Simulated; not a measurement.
# Molecular dynamics of twisted fluorographene monolayer on bilayer, 27.80° (156 atoms)

Aim: follow twisted fluorographene monolayer on bilayer, 27.80° (156 atoms) for a short time with forces from DFT, then look at structure and electrons in the last frame.

Calculated with an electronic-structure code; Kohn-Sham DFT, RPBE+D4, PAW (set soft_2), plane waves.

## 1. Set-up

The cell holds 156 atoms: 78 C and 78 F. Cell: a = 9.374 Å, b = 9.374 Å, c = 31.440 Å, α = 90.0°, β = 90.0°, γ = 120.0°. It derives from CF (fluorographene). Fluorographene (a = 2.6 Å) under fluorographene (a = 2.6 Å), monolayer on bilayer, commensurate cell of 13 unit cells a layer, twist 27.80 deg; facing planes 2.85, 2.87 Å apart; 16 Å of vacuum; layers as built, displaced by a Gaussian of 0.01 Å. Regions: layer 1, 52 atoms (26 C and 26 F); layer 2, 52 atoms (26 C and 26 F); layer 3, 52 atoms (26 C and 26 F). Vacuum lies along c.

Before any run, some limits are plain. Only the Γ point is sampled, in a cell whose shortest periodic width is 8 Å.

## 2. Single point at the start

The forces at the start show how far the geometry lies from a minimum of this functional.

Contents of input.yaml:

```yaml
crystal:
  lattice:
    - [9.3744, 0.0, 0.0]
    - [-4.6872, 8.11847, 0.0]
    - [0.0, 0.0, 31.44]
  atoms:
    - { symbol: C, position: [0.12941, 0.17959, 0.31377] }
    - { symbol: C, position: [0.17756, 0.04813, 0.29796] }
    - { symbol: F, position: [0.1291, 0.17866, 0.35747] }
    - { symbol: F, position: [0.17952, 0.04968, 0.25493] }
    - { symbol: C, position: [0.20441, 0.48658, 0.31464] }
    - { symbol: C, position: [0.25482, 0.35896, 0.29793] }
    - { symbol: F, position: [0.20419, 0.48725, 0.35743] }
    - { symbol: F, position: [0.25666, 0.35927, 0.25508] }
    - { symbol: C, position: [0.28115, 0.79389, 0.31377] }
    - { symbol: C, position: [0.33256, 0.66535, 0.29855] }
    - { symbol: F, position: [0.28215, 0.79424, 0.35698] }
    - { symbol: F, position: [0.3311, 0.66553, 0.25422] }
    - { symbol: C, position: [0.35923, 0.10301, 0.31343] }
    - { symbol: C, position: [0.40899, 0.97428, 0.2985] }
    - { symbol: F, position: [0.36045, 0.10436, 0.35757] }
    - { symbol: F, position: [0.40938, 0.97563, 0.25446] }
    - { symbol: C, position: [0.43573, 0.40976, 0.31383] }
    - { symbol: C, position: [0.48497, 0.28095, 0.29824] }
    - { symbol: F, position: [0.43547, 0.40889, 0.35775] }
    - { symbol: F, position: [0.48635, 0.28232, 0.25437] }
    - { symbol: C, position: [0.51065, 0.71668, 0.31351] }
    - { symbol: C, position: [0.56291, 0.59023, 0.2985] }
    - { symbol: F, position: [0.51399, 0.72026, 0.35786] }
    - { symbol: F, position: [0.56408, 0.59005, 0.25507] }
    - { symbol: C, position: [0.58931, 0.02601, 0.31343] }
    - { symbol: C, position: [0.64213, 0.89682, 0.29839] }
    - { symbol: F, position: [0.59035, 0.02548, 0.358] }
    - { symbol: F, position: [0.64044, 0.89698, 0.25462] }
    - { symbol: C, position: [0.66717, 0.33455, 0.31336] }
    - { symbol: C, position: [0.71692, 0.20518, 0.29786] }
    - { symbol: F, position: [0.66834, 0.33502, 0.35718] }
    - { symbol: F, position: [0.71834, 0.20441, 0.25452] }
    [... 118 atom lines left out ...]
    - { symbol: F, position: [0.97333, 0.40938, 0.74529] }
    - { symbol: F, position: [0.02504, 0.59138, 0.64213] }
    - { symbol: C, position: [0.90004, 0.64322, 0.70196] }
    - { symbol: C, position: [0.95144, 0.81948, 0.68662] }
    - { symbol: F, position: [0.89721, 0.64206, 0.74572] }
    - { symbol: F, position: [0.9498, 0.82097, 0.64236] }
kpoints:
  mp_grid: { grid: [1, 1, 1] }
hamiltonian:
  xc: rpbe
  dispersion: d4
scf:
  occupations: { method: fixed }
output:
  forces: true
```

Launch:

```sh
$ dft run input.yaml --threads 4 --pin off --max-ram 8192MiB --backend cpu --events-out ev --progress --plain --runs-dir out
```

Numbers of over 12 decimals in the logs are rounded to 6 here.

The program printed:

```text
Engine: dft, aarch64-unknown-linux-gnu
Pseudopotentials: kind: paw
Pseudopotential: C, paw, valence charge 4, recommended cutoff 420 eV (normal), C.paw
Pseudopotential: F, paw, valence charge 7, recommended cutoff 420 eV (normal), F.paw
[... 5 lines on functional and potentials left out ...]
Crystal: 156 atoms, lattice volume = 2392.766 Å³
Basis set: ecut = 420 eV, 46761 PW (Γ), exchange–correlation on 128×128×432 points (8 copies of the dense FFT grid, shifted against one another)
Bands: 585, of which v1, the nominal top of the filled ones, is band 429 counted from 1 (428 counted from 0)
Symmetry: 1 space group operations
Space group: P1 (ITA 1), of the structure as read, at distance tolerance 1.3e-4 Å
k-points: 1
[... 7 lines on functional and potentials left out ...]
Initial density: superposition of atomic densities (neutral atoms: chi_scale 0, normalization atom), corrected by the library's trained network
Initial wavefunctions: pseudopotential atomic-orbital guess
Functional: x = rpbe, c = pbe(β = 0.066725)
SCF iter   1: F=—  HF=-82834.834491 eV  |F-HF|=—  |Δ(HF+E_count)|=         —  Δρ=8.31e-3  dr2=7.60e-1  ethr=1.77e-3  ⟨swp⟩=6.0  Hψ=2150  notcnv=0  defer=154
preconditioner: auto → Resta (q_TF=auto, 2.300 Å⁻¹)  ε∞=2.5  [insulator: Δε(μ)=3.110 eV  Ē_g=18.269 eV  n_scr=496 (ndim 8)  ℏωp=22.2 eV  f_vac=0.474  ε∞_Penn≈2.5  vacuum switching on, ρ_ref=2.4e-2 e/Å³]
SCF iter   2: F=—  HF=-82834.701838 eV  |F-HF|=—  |Δ(HF+E_count)|=   1.33e-1  Δρ=3.75e-3  dr2=1.88e-1  ethr=8.86e-5  ⟨swp⟩=2.0  Hψ=946  notcnv=0  defer=154
SCF iter   3: F=—  HF=-82834.683475 eV  |F-HF|=—  |Δ(HF+E_count)|=   1.84e-2  Δρ=1.45e-3  dr2=3.84e-2  ethr=2.19e-5  ⟨swp⟩=4.0  Hψ=886  notcnv=0  defer=133
automatic band count: iteration 3 solves 564 bands in place of 585: the levels show a gap, and the empty bands left out lie too high to hold charge; the band table lists the bands solved (type scf.n_extra_bands for more)
SCF iter   4: F=—  HF=-82834.677673 eV  |F-HF|=—  |Δ(HF+E_count)|=   5.80e-3  Δρ=3.67e-4  dr2=1.34e-3  ethr=4.48e-6  ⟨swp⟩=3.0  Hψ=866  notcnv=0  defer=133
SCF iter   5: F=—  HF=-82834.677926 eV  |F-HF|=—  |Δ(HF+E_count)|=   2.53e-4  Δρ=1.38e-4  dr2=3.81e-4  ethr=1.57e-7  ⟨swp⟩=2.0  Hψ=859  notcnv=0  defer=133
SCF iter   6: F=—  HF=-82834.677861 eV  |F-HF|=—  |Δ(HF+E_count)|=   6.53e-5  Δρ=3.18e-5  dr2=2.30e-5  ethr=4.44e-8  ⟨swp⟩=2.0  Hψ=859  notcnv=0  defer=132
SCF iter   7: F=—  HF=-82834.680477 eV  |F-HF|=—  |Δ(HF+E_count)|=   2.62e-3  Δρ=1.33e-5  dr2=2.07e-6  ethr=2.68e-9  ⟨swp⟩=2.0  Hψ=993  notcnv=0  defer=132
SCF iter   8: F=—  HF=-82834.680482 eV  |F-HF|=—  |Δ(HF+E_count)|=   5.14e-6  Δρ=4.67e-6  dr2=4.22e-7  ethr=2.42e-10  ⟨swp⟩=3.0  Hψ=1187  notcnv=0  defer=132
SCF iter   9: F=-82834.680482 eV  HF=-82834.680482 eV  |F-HF|=1.88e-9  |Δ(HF+E_count)|=   6.87e-8  Δρ=1.31e-6  dr2=3.98e-8  ethr=1.17e-11  ⟨swp⟩=4.0  Hψ=1777  notcnv=0
SCF 1 converged in 9 iterations: F = -82834.680482 eV  dr2 = 3.98e-8
  greatest PAW one-centre occupation: 0.937 electrons in one spin orbital (limit 2), on the F atom at site 10 (counted from 0), in its partial waves of l = 0
SCF converged after 9 iterations
Free energy (F): -82834.680482 eV
Harris-Foulkes:  -82834.680482 eV  (|F-HF|=1.88e-9)
Internal energy: -82834.680482 eV  (E = F + TS)
E sigma→0 (E₀):  -82834.680482 eV
Fermi energy:    -0.602264 eV
--- Per-component energies (eV) ---
  E_band       = -8845.247525
  E_kinetic    = 23109.034881
  E_local      = -915842.183811  (includes V_loc(G=0)·N_el)
  E_nonlocal   = 7657.390799
  E_hartree    = 447183.453350
  E_xc         = -9970.070924
  E_vxc        = -12583.213902  (∫ρ·V_xc dr)
  E_paw        = -23555.542490  (= ΣΔE_a)
  E_vpaw       = -5553.415272  (= ΣTr[D̂ρ^β])
  E_aug_tail   = 0.162339  (compensation charges beyond the density's cutoff)
  E_ewald      = 388626.331310
  E_disp       = -40.321302  (pairwise vdW)
  E_core_change = -2.934632  (= ΣΔE_core)
  E_smearing   = -0.000000  (= −TS)
  E_closure    = -0.000000  (closes the sum)
  Σ components = -82834.680482   (vs F -82834.680482, Δ=0.00e0)
--- Forces (eV/Å), atoms counted from 1 ---
  atom   1  C     -0.52860079    -0.33881093     0.10833317
  atom   2  C      0.07345836     0.98441520     0.50726626
  atom   3  F      0.03492215     0.09003264     0.07428243
  atom   4  F     -0.09319682    -0.05201351    -0.87889383
  atom   5  C     -0.13799986    -0.03113566    -1.12791357
  atom   6  C      0.64243209    -0.10098249     0.99274600
  atom   7  F      0.06517054    -0.05198576     0.92911361
  atom   8  F     -0.13302274     0.03151862    -0.90393466
  atom   9  C      0.33004608     0.40923558    -0.12294265
  atom  10  C     -0.34717816     0.20057707    -0.71945181
  atom  11  F     -0.07197969    -0.01608838     0.73043604
  atom  12  F      0.14456536    -0.05526366     0.49240283
  atom  13  C     -0.22847688    -0.44738166     0.78246546
  atom  14  C      0.46350248     0.02788768    -0.52410462
[...]
atom 155  F      0.07028349    -0.02229113    -0.01107512
  atom 156  F      0.09883359    -0.06415551     0.33832086
  max |Σ_I F_I| component: 6.98e-4 eV/Å
```

Elapsed: 31 s, on 4 threads of Arm Neoverse V2, shared host; peak memory 3.2 GiB.

In the SCF lines HF is the Harris–Foulkes energy and dr2 the Hartree energy of the density residual, in eV; the loop may stop once dr2 is under the threshold and the program's other checks hold. Hψ counts applications of the Hamiltonian.

Numbers from this run:

- free energy: -82834.6805 eV
- free energy per atom: -530.9915 eV/atom
- SCF cycles: 9
- r.m.s. force component: 0.4002 eV/Å
- longest force: 1.646 eV/Å
- Fermi energy: -0.6023 eV

The r.m.s. force component of 0.40 eV/Å sets the starting point.

Length of the force by element:

| element | coordination | atoms | mean length of the force (eV/Å) | spread | least | most |
| --- | --- | --- | --- | --- | --- | --- |
| C | all | 78 | 0.816 | 0.309 | 0.247 | 1.65 |
| F | all | 78 | 0.391 | 0.218 | 0.0583 | 0.933 |

(Part 1 of 3 ends here.)

[Logs are printed without paths, hosts, clocks, repeated set-up lines and the standing remarks that a program may print on its own settings, such as how far it seeks lower states.]

[Hosts, paths, dates, database ids (printed as entryN), source tags and the programs' standing remarks are cut or masked in the printed files.]
